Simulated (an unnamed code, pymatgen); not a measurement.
# What does LiBe2P2 look like in a diffractometer?

Space group I4/mmm (no. 139), a = 3.5865 Å, c = 10.7450 Å.

```
site  atom    x    y       z
  4e     P  1/2  1/2  0.1323
  4d    Be  1/2    0     1/4
  2a    Li    0    0       0
```

A made-up structure: cell and coordinates come from a PBE relaxation of a made-up starting structure.

Q: Which lines appear with Cu Kα (mean) X-rays, λ = 1.54184 Å between 5° and 80°, and how strong are they (lines of intensity 0.5 or more; no thermal factor)?

```csv
2θ (°),d (Å),I,hkl
16.500,5.3725,14.2,002
26.195,3.4020,100.0,101
33.355,2.6863,17.2,004
35.394,2.5360,46.0,110
35.419,2.5343,91.2,103
39.285,2.2934,3.1,112
49.424,1.8441,49.5,114
49.442,1.8434,15.8,105
50.923,1.7932,31.2,200
53.901,1.7010,1.2,202
58.152,1.5864,17.2,211
62.248,1.4915,9.9,204
63.557,1.4639,30.1,213
63.605,1.4629,6.0,116
66.226,1.4112,11.0,107
70.056,1.3431,5.4,008
73.705,1.2854,9.5,215
74.886,1.2680,10.0,220
77.317,1.2341,0.5,222
```

The strongest lines are 101 at 26.20°, 103 at 35.42° and 114 at 49.42°. These are simulated lines (pymatgen; kinematic powder X-ray diffraction, neutral independent atoms without anomalous dispersion, Lorentz-polarisation factor of an unpolarised beam without monochromator).

Intensity goes as |F|² × multiplicity × Lorentz-polarisation factor, with F = Σ f exp(−B s²) × Σ exp 2πi(hx + ky + lz) over the elements, s = sin θ/λ (f in electrons):

| hkl | s (Å⁻¹) | P: f·T × phase sum | Be: f·T × phase sum | Li: f·T × phase sum | abs F | m | LP | I |
| --- | --- | --- | --- | --- | --- | --- | --- | --- |
| 101 | 0.147 | 11.72 × (-2.70) | 2.50 × (0.00) | 1.92 × (2.00) | 27.7 | 8 | 36.1 | 100.0 |
| 213 | 0.342 | 8.09 × (3.19) | 1.61 × (0.00) | 1.43 × (2.00) | 28.7 | 16 | 5.1 | 30.1 |
| 002 | 0.093 | 13.34 × (-0.37) | 3.16 × (-4.00) | 2.28 × (2.00) | 13.0 | 2 | 94.2 | 14.2 |

For 101, |F| is 46 % of what all atoms in phase would give; for 002 it is 18 %.

Q: Which lines appear with neutrons of λ = 1 Å between 0° and 55°, and how strong are they (lines of intensity 1 or more; no thermal factor)?

```
2θ (°)   d (Å)      I  hkl
10.680  5.3725   91.6  002
16.903  3.4020   33.9  101
22.742  2.5360    6.4  110
22.757  2.5343    9.6  103
25.186  2.2934   32.6  112
31.464  1.8441  100.0  114
31.476  1.8434    1.6  105
32.380  1.7933   35.7  200
32.425  1.7908    6.7  006
34.189  1.7010   38.2  202
36.744  1.5864   15.3  211
39.175  1.4915    1.1  204
39.944  1.4639    6.7  213
39.973  1.4629   23.0  116
41.503  1.4112    9.7  107
43.711  1.3431    9.8  008
45.783  1.2854    1.6  215
46.447  1.2680   18.7  220
46.480  1.2672   14.1  206
47.801  1.2341   21.1  222
49.772  1.1882    4.5  301
49.827  1.1869    3.6  118
52.317  1.1342    2.8  310
52.325  1.1340    2.1  303
52.386  1.1328    1.7  109
53.561  1.1097   16.7  312
53.598  1.1090   12.6  217
```

The strongest lines are 114 at 31.46°, 002 at 10.68° and 202 at 34.19°. Calculated with pymatgen: kinematic powder neutron diffraction, constant wavelength, bound coherent scattering lengths of natural elements, Lorentz factor 1/(sin² θ cos θ), nuclear scattering alone.

Intensity goes as |F|² × multiplicity × Lorentz factor, with F = Σ b exp(−B s²) × Σ exp 2πi(hx + ky + lz) over the elements, s = sin θ/λ (b in fm):

| hkl | s (Å⁻¹) | P: b·T × phase sum | Be: b·T × phase sum | Li: b·T × phase sum | abs F | m | L | I |
| --- | --- | --- | --- | --- | --- | --- | --- | --- |
| 114 | 0.271 | 5.13 × (-3.93) | 7.79 × (-4.00) | -1.90 × (2.00) | 55.1 | 8 | 14.1 | 100.0 |
| 002 | 0.093 | 5.13 × (-0.37) | 7.79 × (-4.00) | -1.90 × (2.00) | 36.8 | 2 | 116.0 | 91.6 |
| 204 | 0.335 | 5.13 × (-3.93) | 7.79 × (4.00) | -1.90 × (2.00) | 7.2 | 8 | 9.4 | 1.1 |

For 114, |F| is 99 % of what all atoms in phase would give; for 204 it is 13 %.

Scattering powers: P Z = 15, b = 5.13 fm, Be Z = 4, b = 7.79 fm and Li Z = 3, b = -1.9 fm. Li scatters neutrons with a negative length.

Measured cost of the runs behind these results (LiBe2P2), all on 4 threads of AMD EPYC 9B45 (Zen 5), shared host:

| program | run | level | atoms | k-mesh | cutoff | wall time |
| --- | --- | --- | --- | --- | --- | --- |
| pymatgen | X-ray powder pattern | – | – | – | – | 0.89 s |
| pymatgen | neutron powder pattern | – | – | – | – | 0.81 s |
| unnamed code | cell relaxation | PBE | 5 | 10×10×10 | 420 eV | 4.8 s |

[Logs are printed without paths, hosts, clocks, repeated set-up lines and the standing remarks that a program may print on its own settings, such as how far it seeks lower states.]

[A formula made up here can match a known compound.]
